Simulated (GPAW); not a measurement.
# Work function of 1T-NiSTe monolayer at several levels

How far do functional and basis move the work function of 1T-NiSTe monolayer?

Main program and level: GPAW 26.7.0; GPAW, PAW setups; layer in a repeated cell with vacuum, relaxation of atoms and in-plane cell, in the first sound run; inputs show where later runs differ.

Report form: the programs' logs are mostly left out.

## (1) Starting point

The cell holds 3 atoms: 1 Te, 1 Ni and 1 S. Its edges and angles: a = 3.565 Å, b = 3.565 Å, c = 18.341 Å, α = 90.0°, β = 90.0°, γ = 120.0°. Vacuum lies along c.

## (2) Relaxing the atoms

The atoms are relaxed first, since the surface dipole, and with it the work function, follows the positions of the outer layers.

The input, run.py:

```python
import json
import numpy as np
from ase import Atoms
from ase.filters import FrechetCellFilter
from ase.optimize import BFGS
from gpaw import GPAW, PW

slab = Atoms(
    ['Te', 'Ni', 'S'],
    positions=[
        [1.78250, 1.02913, 8.00000],
        [0.00000, 0.00000, 9.44701],
        [-0.00000, 2.05825, 10.34144]],
    cell=[[3.565, 0.0, 0.0], [-1.7825, 3.08738, 0.0], [0.0, 0.0, 18.3414]],
    pbc=[True, True, True])

slab.calc = GPAW(mode=PW(600), xc='PBE', kpts={'size': (9, 9, 1), 'gamma': True},
                 occupations={'name': 'fermi-dirac', 'width': 0.05}, nbands='160%',
                 convergence={'density': 1e-05}, maxiter=200,
                 symmetry={'tolerance': 1e-3}, txt='slab.txt')
result = {}
# The in-plane cell is free; stress needs a cell that repeats along all three vectors
path = []
opt = BFGS(FrechetCellFilter(slab, mask=[1, 1, 0, 0, 0, 1]), maxstep=0.2)
opt.attach(lambda: path.append((slab.get_potential_energy(), slab.positions.tolist(), slab.get_forces().tolist())))
result['relaxed'] = bool(opt.run(fmax=0.02, steps=45))
result['path'] = path
result['cell'] = slab.cell.tolist()
print('in-plane lattice', slab.cell.cellpar().round(4)[[0, 1, 5]])
energy = slab.get_potential_energy()
fermi = slab.calc.get_fermi_level()
v = slab.calc.get_electrostatic_potential().mean((0, 1)) - fermi
n = slab.calc.get_pseudo_density().mean((0, 1))
L = slab.cell[2, 2]
z = np.arange(len(v)) * L / len(v)
low, high = slab.positions[:, 2].min(), slab.positions[:, 2].max()
below, above = np.interp([low - 5.8, high + 5.8], z, v)
slopes = [np.interp(x, z, np.gradient(v, z)) for x in (low - 5.8, high + 5.8)]
eps = np.array([[slab.calc.get_eigenvalues(k, s) for k in range(len(slab.calc.get_ibz_k_points()))]
                for s in range(slab.calc.get_number_of_spins())]) - fermi
top, bottom = eps[eps < 0].max(), eps[eps > 0].min()
dipole = slab.get_dipole_moment()[2]
print(f'energy {energy:.4f} eV, Fermi level {fermi:.4f} eV, dipole {dipole:.5f} e A')
print(f'potential 5.8 A off the faces, from the Fermi level: lower {below:.4f} eV, upper {above:.4f} eV')
print(f'slope of the potential there: lower {slopes[0]:.5f}, upper {slopes[1]:.5f} eV/A')
print(f'nearest levels on the mesh: {top:.4f} and {bottom:.4f} eV')
print('magnetic moment', round(slab.get_magnetic_moment(), 3))
result.update(energy=energy, fermi=fermi, dipole=dipole, below=below, above=above, slopes=slopes, edges=[top, bottom],
              z=z.tolist(), v=v.tolist(), n=n.tolist(), positions=slab.positions.tolist(),
              forces=slab.get_forces(apply_constraint=False).tolist(), moments=slab.get_magnetic_moments().tolist())
json.dump(result, open('result.json', 'w'))
```

Launch:

```sh
> OMP_NUM_THREADS=1 OPENBLAS_NUM_THREADS=1 python run.py
```

Wall time 9 min (1 thread of Arm Neoverse V1, shared host); peak memory 0.33 GiB.

This run has no spin polarisation, although Ni can carry a moment.

This step gave:

| Property | Result |
| --- | --- |
| dipole along the normal | -0.1228 e·Å |
| levels nearest the Fermi level on the mesh | -0.04559, 0.08184 eV from the Fermi level |

Electrostatic potential energy of an electron (without an applied field's), less the Fermi level, planar mean against z:

| z (Å) | electrostatic potential energy of an electron (without an applied field's), less the Fermi level, planar mean (eV) |
| --- | --- |
| 0.0 | 5.07 |
| 0.5 | 5.01 |
| 1.0 | 4.96 |
| 1.5 | 4.90 |
| 2.0 | 4.85 |
| 2.5 | 4.79 |
| 3.0 | 4.74 |
| 3.5 | 4.68 |
| 4.0 | 4.63 |
| 4.5 | 4.57 |
| 5.0 | 4.49 |
| 5.5 | 4.38 |
| 6.0 | 4.08 |
| 6.5 | 3.08 |
| 7.0 | -0.545 |
| 7.5 | -11.6 |
| 8.0 | -20.6 |
| 8.5 | -9.18 |
| 9.0 | -6.44 |
| 9.5 | -8.74 |
| 10.0 | -7.80 |
| 10.5 | -14.3 |
| 11.0 | -1.75 |
| 11.5 | 4.08 |
| 12.0 | 5.38 |
| 12.5 | 5.62 |
| 13.0 | 5.63 |
| 13.5 | 5.59 |
| 14.0 | 5.54 |
| 14.5 | 5.49 |
| 15.0 | 5.43 |
| 15.5 | 5.38 |
| 16.0 | 5.32 |
| 16.5 | 5.27 |
| 17.0 | 5.21 |
| 17.5 | 5.16 |
| 18.0 | 5.10 |

Pseudo valence density, planar mean against z:

| z (Å) | pseudo valence density, planar mean (e/Å³) |
| --- | --- |
| 4 | 6.5e-5 |
| 5 | 9.1e-4 |
| 6 | 0.0136 |
| 7 | 0.172 |
| 8 | 0.136 |
| 9 | 0.912 |
| 10 | 0.575 |
| 11 | 0.282 |
| 12 | 0.0198 |
| 13 | 9.5e-4 |
| 14 | 5.5e-5 |

The relaxation lowered the energy of the cell by 0.137 eV (energies extrapolated to zero smearing; the optimiser's log prints free energies). The largest force left on a free atom is 0.016 eV/Å.

## (3) The slab's potential

With the geometry fixed, the planar mean of the potential gives the vacuum level on each side.

This step: GPAW, PAW setups; slab in vacuum (GPAW 26.7.0).

The cell differs from the one that the last finished run ended in (c 18.341 → 18.542 Å).

run.py: that of step 2 with these lines changed.

```diff
@@ -3,4 +3,2 @@
 from ase import Atoms
-from ase.filters import FrechetCellFilter
-from ase.optimize import BFGS
 from gpaw import GPAW, PW
@@ -10,21 +8,14 @@
     positions=[
-        [1.78250, 1.02913, 8.00000],
-        [0.00000, 0.00000, 9.44701],
-        [-0.00000, 2.05825, 10.34144]],
-    cell=[[3.565, 0.0, 0.0], [-1.7825, 3.08738, 0.0], [0.0, 0.0, 18.3414]],
-    pbc=[True, True, True])
+        [1.78318, 1.02952, 8.00000],
+        [-0.00000, -0.00000, 9.45965],
+        [-0.00000, 2.05903, 10.54173]],
+    cell=[[3.56635, -0.0, 0.0], [-1.78318, 3.08855, 0.0], [0.0, 0.0, 18.5417]],
+    pbc=[True, True, False])
 
-slab.calc = GPAW(mode=PW(600), xc='PBE', kpts={'size': (9, 9, 1), 'gamma': True},
+slab.calc = GPAW(mode=PW(400), xc='PBE', kpts={'size': (9, 9, 1), 'gamma': True},
                  occupations={'name': 'fermi-dirac', 'width': 0.05}, nbands='160%',
                  convergence={'density': 1e-05}, maxiter=200,
+                 poissonsolver={'dipolelayer': 'xy'},
                  symmetry={'tolerance': 1e-3}, txt='slab.txt')
 result = {}
-# The in-plane cell is free; stress needs a cell that repeats along all three vectors
-path = []
-opt = BFGS(FrechetCellFilter(slab, mask=[1, 1, 0, 0, 0, 1]), maxstep=0.2)
-opt.attach(lambda: path.append((slab.get_potential_energy(), slab.positions.tolist(), slab.get_forces().tolist())))
-result['relaxed'] = bool(opt.run(fmax=0.02, steps=45))
-result['path'] = path
-result['cell'] = slab.cell.tolist()
-print('in-plane lattice', slab.cell.cellpar().round(4)[[0, 1, 5]])
 energy = slab.get_potential_energy()
```

Elapsed: 34 s, on 1 thread; peak memory 0.19 GiB.

Numbers from this step:

* dipole along the normal: -0.08929 e·Å
* levels nearest the Fermi level on the mesh: -0.04530, 0.08117 eV from the Fermi level
* upper work function: 5.818 eV
* lower work function: 4.355 eV

Electrostatic potential energy of an electron (without an applied field's), less the Fermi level, planar mean against z:

z (Å), electrostatic potential energy of an electron (without an applied field's), less the Fermi level, planar mean (eV) and a bar from the least value:
```
      0.0        5.1 #############################
      0.5        4.4 ############################
      1.0        4.4 ############################
      1.5        4.4 ############################
      2.0        4.4 ############################
      2.5        4.4 ############################
      3.0        4.4 ############################
      3.5        4.4 ############################
      4.0        4.4 ############################
      4.5        4.3 ############################
      5.0        4.3 ############################
      5.5        4.3 ############################
      6.0        4.1 ############################
      6.5        3.3 ###########################
      7.0        0.3 ########################
      7.5       -9.5 #############
      8.0      -20.8 
      8.5      -10.8 ###########
      9.0       -6.0 #################
      9.5       -8.9 #############
     10.0       -7.2 ###############
     10.5      -14.5 #######
     11.0       -3.4 ####################
     11.5        3.7 ############################
     12.0        5.4 #############################
     12.5        5.7 ##############################
     13.0        5.8 ##############################
     13.5        5.8 ##############################
     14.0        5.8 ##############################
     14.5        5.8 ##############################
     15.0        5.8 ##############################
     15.5        5.8 ##############################
     16.0        5.8 ##############################
     16.5        5.8 ##############################
     17.0        5.8 ##############################
     17.5        5.8 ##############################
     18.0        5.8 ##############################
```

The pseudo valence density, planar mean by z:

| z (Å) | pseudo valence density, planar mean (e/Å³) |
| --- | --- |
| 4 | 6.3e-5 |
| 5 | 8.0e-4 |
| 6 | 0.0113 |
| 7 | 0.148 |
| 8 | 0.121 |
| 9 | 0.738 |
| 10 | 0.680 |
| 11 | 0.304 |
| 12 | 0.0245 |
| 13 | 0.00111 |
| 14 | 5.9e-5 |

The potential is flat to 2.3e-4 eV/Å where it is read, so the vacuum is wide enough.

## (4) Self-consistent run: xc = "LDA"

The same geometry under LDA, to see how far the functional moves the levels against the vacuum.

run.py: that of step 3 with these lines changed.

```diff
@@ -14,3 +14,3 @@
 
-slab.calc = GPAW(mode=PW(400), xc='PBE', kpts={'size': (9, 9, 1), 'gamma': True},
+slab.calc = GPAW(mode=PW(400), xc='LDA', kpts={'size': (9, 9, 1), 'gamma': True},
                  occupations={'name': 'fermi-dirac', 'width': 0.05}, nbands='160%',
```

Wall time 33 s (1 thread); peak memory 0.18 GiB.

This step gave:

| Item | Value |
| --- | --- |
| dipole along the normal | -0.08573 e·Å |
| levels nearest the Fermi level on the mesh | -0.02746, 0.07021 eV from the Fermi level |
| upper work function | 6.026 eV |
| lower work function | 4.622 eV |

The electrostatic potential energy of an electron (without an applied field's), less the Fermi level, planar mean by z:

z (Å), electrostatic potential energy of an electron (without an applied field's), less the Fermi level, planar mean (eV) and a bar from the least value:
```
        0        5.3 #############################
        1        4.6 ############################
        2        4.6 ############################
        3        4.6 ############################
        4        4.6 ############################
        5        4.6 ############################
        6        4.3 ############################
        7        0.6 ########################
        8      -20.5 
        9       -5.7 #################
       10       -6.9 ###############
       11       -3.2 ####################
       12        5.6 #############################
       13        6.0 ##############################
       14        6.0 ##############################
       15        6.0 ##############################
       16        6.0 ##############################
       17        6.0 ##############################
       18        6.0 ##############################
```

Table of pseudo valence density, planar mean by z:

z (Å), pseudo valence density, planar mean (e/Å³) and a bar:
```
        4       0.00 
        5       0.00 
        6       0.01 
        7       0.15 ######
        8       0.12 #####
        9       0.74 ##############################
       10       0.68 ############################
       11       0.30 ############
       12       0.02 #
       13       0.00 
       14       0.00
```

Force by atom:

| atom | x (eV/Å) | y (eV/Å) | z (eV/Å) | size |
| --- | --- | --- | --- | --- |
| Te1 | 0.000 | 0.000 | 0.726 | 0.726 |
| Ni2 | 0.000 | 0.000 | -0.063 | 0.063 |
| S3 | 0.000 | 0.000 | -0.664 | 0.664 |

The upper face's work function is 6.026 eV, against 5.818 eV in the first plane-wave PBE run at this geometry.

## (5) Self-consistent run: xc = "RPBE"

The same geometry under RPBE, to see how far the functional moves the levels against the vacuum.

run.py: that of step 4 with these lines changed.

```diff
@@ -14,3 +14,3 @@
 
-slab.calc = GPAW(mode=PW(400), xc='LDA', kpts={'size': (9, 9, 1), 'gamma': True},
+slab.calc = GPAW(mode=PW(400), xc='RPBE', kpts={'size': (9, 9, 1), 'gamma': True},
                  occupations={'name': 'fermi-dirac', 'width': 0.05}, nbands='160%',
```

The job ended after 33 s (1 thread; peak memory 0.19 GiB).

Numbers from this step:

```
dipole along the normal                    : -0.09091 e·Å
levels nearest the Fermi level on the mesh : -0.05243, 0.08549 eV from the Fermi level
upper work function                        : 5.737 eV
lower work function                        : 4.248 eV
```

The upper face's work function is 5.737 eV, against 5.818 eV in the first plane-wave PBE run at this geometry.

## (6) Self-consistent run: xc = "vdW-DF2"

The same geometry under vdW-DF2, to see how far the functional moves the levels against the vacuum (the van der Waals functionals take revPBE setups).

run.py: that of step 5 with these lines changed.

```diff
@@ -14,3 +14,3 @@
 
-slab.calc = GPAW(mode=PW(400), xc='RPBE', kpts={'size': (9, 9, 1), 'gamma': True},
+slab.calc = GPAW(mode=PW(400), xc='vdW-DF2', kpts={'size': (9, 9, 1), 'gamma': True},
                  occupations={'name': 'fermi-dirac', 'width': 0.05}, nbands='160%',
```

It took 44 s on 1 thread; peak memory 0.34 GiB.

Numbers from this step:

```
dipole along the normal                    : -0.09456 e·Å
levels nearest the Fermi level on the mesh : -0.05601, 0.09581 eV from the Fermi level
upper work function                        : 6.237 eV
lower work function                        : 4.688 eV
```

The electrostatic potential energy of an electron (without an applied field's), less the Fermi level, planar mean by z:

| z (Å) | electrostatic potential energy of an electron (without an applied field's), less the Fermi level, planar mean (eV) |
| --- | --- |
| 0.0 | 5.46 |
| 0.5 | 4.69 |
| 1.0 | 4.69 |
| 1.5 | 4.69 |
| 2.0 | 4.69 |
| 2.5 | 4.69 |
| 3.0 | 4.69 |
| 3.5 | 4.69 |
| 4.0 | 4.69 |
| 4.5 | 4.68 |
| 5.0 | 4.66 |
| 5.5 | 4.58 |
| 6.0 | 4.33 |
| 6.5 | 3.43 |
| 7.0 | 0.307 |
| 7.5 | -9.59 |
| 8.0 | -21.0 |
| 8.5 | -11.0 |
| 9.0 | -6.25 |
| 9.5 | -9.07 |
| 10.0 | -7.25 |
| 10.5 | -14.5 |
| 11.0 | -3.26 |
| 11.5 | 3.93 |
| 12.0 | 5.71 |
| 12.5 | 6.11 |
| 13.0 | 6.21 |
| 13.5 | 6.23 |
| 14.0 | 6.24 |
| 14.5 | 6.24 |
| 15.0 | 6.24 |
| 15.5 | 6.24 |
| 16.0 | 6.24 |
| 16.5 | 6.24 |
| 17.0 | 6.24 |
| 17.5 | 6.24 |
| 18.0 | 6.24 |

The upper face's work function is 6.237 eV, against 5.818 eV in the first plane-wave PBE run at this geometry.

## (7) OptPBE vdW: xc = "optPBE-vdW"

The same geometry under optPBE-vdW, to see how far the functional moves the levels against the vacuum (the van der Waals functionals take revPBE setups).

run.py: that of step 6 with these lines changed.

```diff
@@ -14,3 +14,3 @@
 
-slab.calc = GPAW(mode=PW(400), xc='vdW-DF2', kpts={'size': (9, 9, 1), 'gamma': True},
+slab.calc = GPAW(mode=PW(400), xc='optPBE-vdW', kpts={'size': (9, 9, 1), 'gamma': True},
                  occupations={'name': 'fermi-dirac', 'width': 0.05}, nbands='160%',
```

The job ended after 51 s (1 thread; peak memory 0.34 GiB).

Numbers from this step:

```
dipole along the normal                    : -0.09123 e·Å
levels nearest the Fermi level on the mesh : -0.04687, 0.08480 eV from the Fermi level
upper work function                        : 6.067 eV
lower work function                        : 4.572 eV
```

Table of electrostatic potential energy of an electron (without an applied field's), less the Fermi level, planar mean by z:

| z (Å) | electrostatic potential energy of an electron (without an applied field's), less the Fermi level, planar mean (eV) |
| --- | --- |
| 0 | 5.32 |
| 1 | 4.57 |
| 2 | 4.57 |
| 3 | 4.57 |
| 4 | 4.57 |
| 5 | 4.54 |
| 6 | 4.24 |
| 7 | 0.346 |
| 8 | -20.8 |
| 9 | -6.07 |
| 10 | -7.21 |
| 11 | -3.32 |
| 12 | 5.55 |
| 13 | 6.04 |
| 14 | 6.06 |
| 15 | 6.07 |
| 16 | 6.07 |
| 17 | 6.07 |
| 18 | 6.07 |

The upper face's work function is 6.067 eV, against 5.818 eV in the first plane-wave PBE run at this geometry.

## (8) Self-consistent run: xc = "revPBE"

The same geometry under revPBE, to see how far the functional moves the levels against the vacuum.

run.py: that of step 7 with these lines changed.

```diff
@@ -14,3 +14,3 @@
 
-slab.calc = GPAW(mode=PW(400), xc='optPBE-vdW', kpts={'size': (9, 9, 1), 'gamma': True},
+slab.calc = GPAW(mode=PW(400), xc='revPBE', kpts={'size': (9, 9, 1), 'gamma': True},
                  occupations={'name': 'fermi-dirac', 'width': 0.05}, nbands='160%',
```

It took 34 s on 1 thread; peak memory 0.2 GiB.

This step gave:

| Quantity | Value |
| --- | --- |
| dipole along the normal | -0.09027 e·Å |
| levels nearest the Fermi level on the mesh | -0.05087, 0.08412 eV from the Fermi level |
| upper work function | 5.729 eV |
| lower work function | 4.251 eV |

Electrostatic potential energy of an electron (without an applied field's), less the Fermi level, planar mean against z:

z (Å), electrostatic potential energy of an electron (without an applied field's), less the Fermi level, planar mean (eV) and a bar from the least value:
```
        0        5.0 #############################
        1        4.3 ############################
        2        4.3 ############################
        3        4.3 ############################
        4        4.2 ############################
        5        4.2 ############################
        6        4.0 ############################
        7        0.2 ########################
        8      -20.9 
        9       -6.1 #################
       10       -7.3 ###############
       11       -3.5 ####################
       12        5.3 #############################
       13        5.7 ##############################
       14        5.7 ##############################
       15        5.7 ##############################
       16        5.7 ##############################
       17        5.7 ##############################
       18        5.7 ##############################
```

The upper face's work function is 5.729 eV, against 5.818 eV in the first plane-wave PBE run at this geometry.

(Continued in part 2 of 2.)

[Logs are printed without paths, hosts, clocks, repeated set-up lines and the standing remarks that a program may print on its own settings, such as how far it seeks lower states.]

[Hosts, paths, dates, database ids (printed as entryN), source tags and the programs' standing remarks are cut or masked in the printed files.]
